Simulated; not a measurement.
**SiGeO4 (built on the sites of a database entry of SiO2): phonon inputs changed**

Wanted: the effect of changed and faulty phonon settings on SiGeO4 (built on the sites of a database entry of SiO2).

Method: DFT PBEsol, scalar-relativistic, plane waves, PseudoDojo norm-conserving pseudopotentials.

This is a report of a sequence of runs, with most program output left out.

The structure was built from a prototype and need not be the compound's stable phase.

## Step 1: Set-up

Symmetry: F-43m, No. 216, cubic system. Conventional cell: a = 7.676 Å, b = 7.676 Å, c = 7.676 Å, α = 90.00°, β = 90.00°, γ = 90.00°. Nearest to Si lie 4 O at 1.61 Å. Ge has 4 O at 1.72 Å nearest. O has 1 Si at 1.61 Å and 1 Ge at 1.72 Å nearest. Farther neighbours and most contacts between anions are not listed.

## Step 2: Linear response at the zone centre

The cell comes from relaxations at this level that are not shown. The zone centre comes first: it holds the modes that light can see, as far as symmetry allows. The response to a homogeneous field gives the Born charges and the dielectric tensor, and its change with displacement the Raman tensors.

input.yaml reads:

```yaml
crystal:
  lattice:
    - [0.0, 3.8379174859, 3.8379174859]
    - [3.8379174859, 0.0, 3.8379174859]
    - [3.8379174859, 3.8379174859, 0.0]
  atoms:
    - { symbol: Si, position: [0.0, 0.0, 0.0] }
    - { symbol: Ge, position: [0.25, 0.25, 0.25] }
    - { symbol: O, position: [0.1209006003, 0.1209006003, 0.1209006003] }
    - { symbol: O, position: [0.6372981992, 0.1209006003, 0.1209006003] }
    - { symbol: O, position: [0.1209006003, 0.1209006003, 0.6372981992] }
    - { symbol: O, position: [0.1209006003, 0.6372981992, 0.1209006003] }
kpoints:
  mp_grid: { grid: [4, 4, 4] }
hamiltonian:
  xc: pbesol
  pseudopotentials: { kind: nc, accuracy: standard }
scf:
  occupations: { method: fixed }
output:
  eigenvalues: true
phonons:
  method: dfpt
  dielectric: true
  rigid_motions: translations
  raman: true
```

Run with:

```console
dft run input.yaml --threads 8 --pin off --max-ram 14336MiB --backend cpu --events-out ev --progress --plain --runs-dir out
```

Run time: 72 s. Hardware: 8 threads of AMD EPYC 9R45, shared host; peak memory 2.9 GiB.

A gap read on the k-mesh alone can miss the band edges.

Numbers from this step:

| Item | Value |
| --- | --- |
| gap on the k-mesh | 4.310 eV |
| volume per atom | 18.84 Å³ |
| sum-rule residual before enforcement | 1.41e-4 eV/Å² |
| miss of the charge sum rule | 8.55e-4 e |
| estimated error of the dielectric tensor | 0.003761 |
| estimated error of the Born charges | 0.01529 e |
| point group | -43m |
| highest optical mode at the zone centre (no LO-TO term) | 1145 cm⁻¹ |
| lowest optical zone-centre mode | -124.4 cm⁻¹ |
| mean high-frequency dielectric constant | 2.182 |
| largest Born charge (third of the trace) | 3.641 e |
| top of the zone-centre spectrum with the field | 1188 cm⁻¹ |

Without the LO-TO term. Patterns of degenerate modes are one choice out of their space. Modes at Γ, with each element's share of the kinetic energy (negative means imaginary):

| mode | frequency (cm⁻¹) | symmetry | Si % | Ge % | O % |
| --- | --- | --- | --- | --- | --- |
| 1 | -124.4 | T1 | 0 | 0 | 100 |
| 2 | -124.4 | T1 | 0 | 0 | 100 |
| 3 | -124.4 | T1 | 0 | 0 | 100 |
| 4 | 0.0 | acoustic | 17 | 44 | 39 |
| 5 | 0.0 | acoustic | 17 | 44 | 39 |
| 6 | 0.0 | acoustic | 17 | 44 | 39 |
| 7 | 281.3 | E | 0 | 0 | 100 |
| 8 | 281.3 | E | 0 | 0 | 100 |
| 9 | 293.4 | T2 | 2 | 26 | 72 |
| 10 | 293.4 | T2 | 2 | 26 | 72 |
| 11 | 293.4 | T2 | 2 | 26 | 72 |
| 12 | 587.3 | T2 | 62 | 27 | 11 |
| 13 | 587.3 | T2 | 62 | 27 | 11 |
| 14 | 587.3 | T2 | 62 | 27 | 11 |
| 15 | 1050.6 | T2 | 19 | 2 | 79 |
| 16 | 1050.6 | T2 | 19 | 2 | 79 |
| 17 | 1050.6 | T2 | 19 | 2 | 79 |
| 18 | 1144.9 | A1 | 0 | 0 | 100 |

Displacements in mode 1 (-124.4 cm⁻¹), the largest set to 1:
```
Si1  0.00  0.00  0.00
Ge2  0.00  0.00  0.00
O3   0.48 -0.87  0.39
O4  -0.48  0.52 -1.00
O5   0.13 -0.52 -0.39
O6  -0.13  0.87  1.00
```

Displacements in mode 9 (293.4 cm⁻¹), the largest set to 1:
```
Si1 -0.08  0.26 -0.04
Ge2 -0.18  0.58 -0.10
O3   0.63 -1.00  0.46
O4  -0.15 -0.71  0.75
O5   0.80 -0.84 -0.19
O6  -0.32 -0.54 -0.49
```

Before it was imposed, the acoustic sum rule was missed by 1.4e-4 eV/Å² and the charge sum rule by 8.6e-4 e. Small misses are needed for a sound result but don't prove that mesh and cutoff are converged. The lowest optical mode is imaginary, 124.4i cm⁻¹, so the energy falls along it.

## Step 3: Response at finite wavevector

Stability and thermal properties need the whole zone. Linear response on a 2×2×2 q mesh gives force constants as far as a supercell of that size would, and the tensors from the zone-centre run are typed in so that the long-range dipole term is interpolated apart.

input.yaml, the sections that differ from step 2:

```yaml
phonons:
  method: dfpt
  qmesh: [2, 2, 2]
  temperatures: { t_max: 1000, t_step: 50 }
  qpath:
    path:
      - [[0.0, 0.0, 0.0], [-0.5, -0.5, 0.0], [-0.375, -0.375, 0.25]]
      - [[-0.375, 0.0, 0.375], [0.0, 0.0, 0.0], [0.0, 0.0, 0.5], [-0.5, -0.25, 0.25], [-0.5, -0.5, 0.0]]
    npoints: 10
  non_analytic_term:
    high_frequency_dielectric_tensor: [[2.1815, 0.0, 0.0], [0.0, 2.1815, 0.0], [0.0, 0.0, 2.1815]]
    born_effective_charges:
      - { species: Si, tensor: [[3.641, 0.0, 0.0], [0.0, 3.641, 0.0], [0.0, 0.0, 3.641]] }
      - { species: Ge, tensor: [[3.5445, 0.0, 0.0], [0.0, 3.5445, 0.0], [0.0, 0.0, 3.5445]] }
      - { species: O, tensor: [[-1.7964, -0.8221, -0.8221], [-0.8221, -1.7964, -0.8221], [-0.8221, -0.8221, -1.7964]] }
      - { species: O, tensor: [[-1.7964, 0.8221, 0.8221], [0.8221, -1.7964, -0.8221], [0.8221, -0.8221, -1.7964]] }
      - { species: O, tensor: [[-1.7964, -0.8221, 0.8221], [-0.8221, -1.7964, 0.8221], [0.8221, 0.8221, -1.7964]] }
      - { species: O, tensor: [[-1.7964, 0.8221, -0.8221], [0.8221, -1.7964, 0.8221], [-0.8221, 0.8221, -1.7964]] }
    source: "zone-centre run at this cell"
# crystal, kpoints, hamiltonian, scf, output: as in step 2
```

The job ended after 38 s (8 threads; peak memory 2.2 GiB; 4.6 min of CPU time).

Numbers from this step:

```yaml
sum_rule_residual_before_enforcement: 1.30e-4 eV/Å²
lowest_frequency_on_the_path: -124.4 cm⁻¹
highest_frequency_on_the_path_or_at_a_solved_wavevector: 1211 cm⁻¹
lowest_mode_on_the_q_mesh_acoustic_modes_at_gamma_apart: -124.4 cm⁻¹
```

Frequencies (cm⁻¹) solved at each irreducible wavevector; negative means imaginary. Frequencies by wavevector, by row:

| q in reciprocal lattice units | star | mode 1 | mode 2 | mode 3 | mode 4 | mode 16 | mode 17 | mode 18 |
| --- | --- | --- | --- | --- | --- | --- | --- | --- |
| 0 0 0 | 1 | -124.4 | -124.4 | -124.4 | 0 | 1051 | 1051 | 1145 |
| 0 0 -0.5 | 4 | -124.4 | -56.5 | -56.5 | 177.3 | 1051 | 1139 | 1200 |
| 0 -0.5 -0.5 | 3 | -83.8 | -83.8 | 150.7 | 204.6 | 1052 | 1142 | 1211 |

Symmetry leaves 3 wavevectors to solve. The lowest mode among them, the acoustic zeros apart, lies at Γ and is imaginary, 124.4i cm⁻¹, so the energy falls along it.

## Step 4: Test: a supercell key

The change under test: a supercell key. Against the base run the input also has no typed dielectric and Born tensors, no q mesh and a cap on SCF iterations.

input.yaml, the sections that differ from step 3:

```yaml
scf:
  occupations: { method: fixed }
  max_iter: 90
phonons:
  method: dfpt
  supercell: [2, 2, 2]
# crystal, kpoints, hamiltonian, output: as in step 3
```

The job ended after 0.02 s (8 threads; peak memory 0.043 GiB).

The program refused the input before any cycle.

The program's message: “Error: invalid value for `phonons.supercell`: set with method: dfpt — a finite-displacement knob: the key is read under method: fd alone, which displaces atoms in that supercell; dfpt displaces nothin …”

The fault put into the input: a supercell asked of linear response.

## Step 5: Test: a typed displacement of 0.0005 Å

The change under test: a typed displacement of 0.0005 Å. A short step drowns in force noise and a long one picks up anharmonic terms. Against the base run the input also has finite displacements, to which this key belongs, in place of linear response, in the unit cell and no typed dielectric and Born tensors.

input.yaml, as its differences from that of step 4:

```diff
@@ -19,3 +19,2 @@
   occupations: { method: fixed }
-  max_iter: 90
 output:
@@ -23,3 +22,4 @@
 phonons:
-  method: dfpt
-  supercell: [2, 2, 2]
+  method: fd
+  supercell: [1, 1, 1]
+  amplitude: 0.0005
```

Elapsed: 4.9 s, on 8 threads; peak memory 1.1 GiB.

Numbers from this step:

```
sum-rule residual before enforcement : 4.43e-4 eV/Å²
```

Without the LO-TO term. Patterns of degenerate modes are one choice out of their space. The modes at Γ (shares of kinetic energy by element, %) (negative means imaginary):

(Unchanged from step 2.)

With finite displacements and a typed displacement of 0.0005 Å in place of linear response, the modes at Γ move by less than 0.1 cm⁻¹.

## Step 6: Results

| Property | Result |
| --- | --- |
| highest optical mode at the zone centre (no LO-TO term), base | 1145 cm⁻¹ |
| lowest optical zone-centre mode, base | -124 cm⁻¹ |
| highest optical mode at the zone centre (no LO-TO term), a typed displacement of 0.0005 Å | 1145 cm⁻¹ |
| lowest optical zone-centre mode, a typed displacement of 0.0005 Å | -124 cm⁻¹ |

With a supercell key the run was refused at the start: a supercell asked of linear response. With finite displacements and a typed displacement of 0.0005 Å in place of linear response, the modes at Γ move by less than 0.1 cm⁻¹. The base run itself has imaginary modes: it ran to its end, but the structure is not a minimum. The program warns that the interpolation holds no quadrupole term, so branches close to Γ can be off in this crystal. The starting cell was built on a prototype and not taken from a measurement, so the phase need not exist. These are harmonic frequencies at zero temperature: anharmonic shifts, linewidths and thermal expansion are left out.

[Logs are printed without paths, hosts, clocks, repeated set-up lines and the standing remarks that a program may print on its own settings, such as how far it seeks lower states.]

[Hosts, paths, dates, database ids (printed as entryN), source tags and the programs' standing remarks are cut or masked in the printed files.]
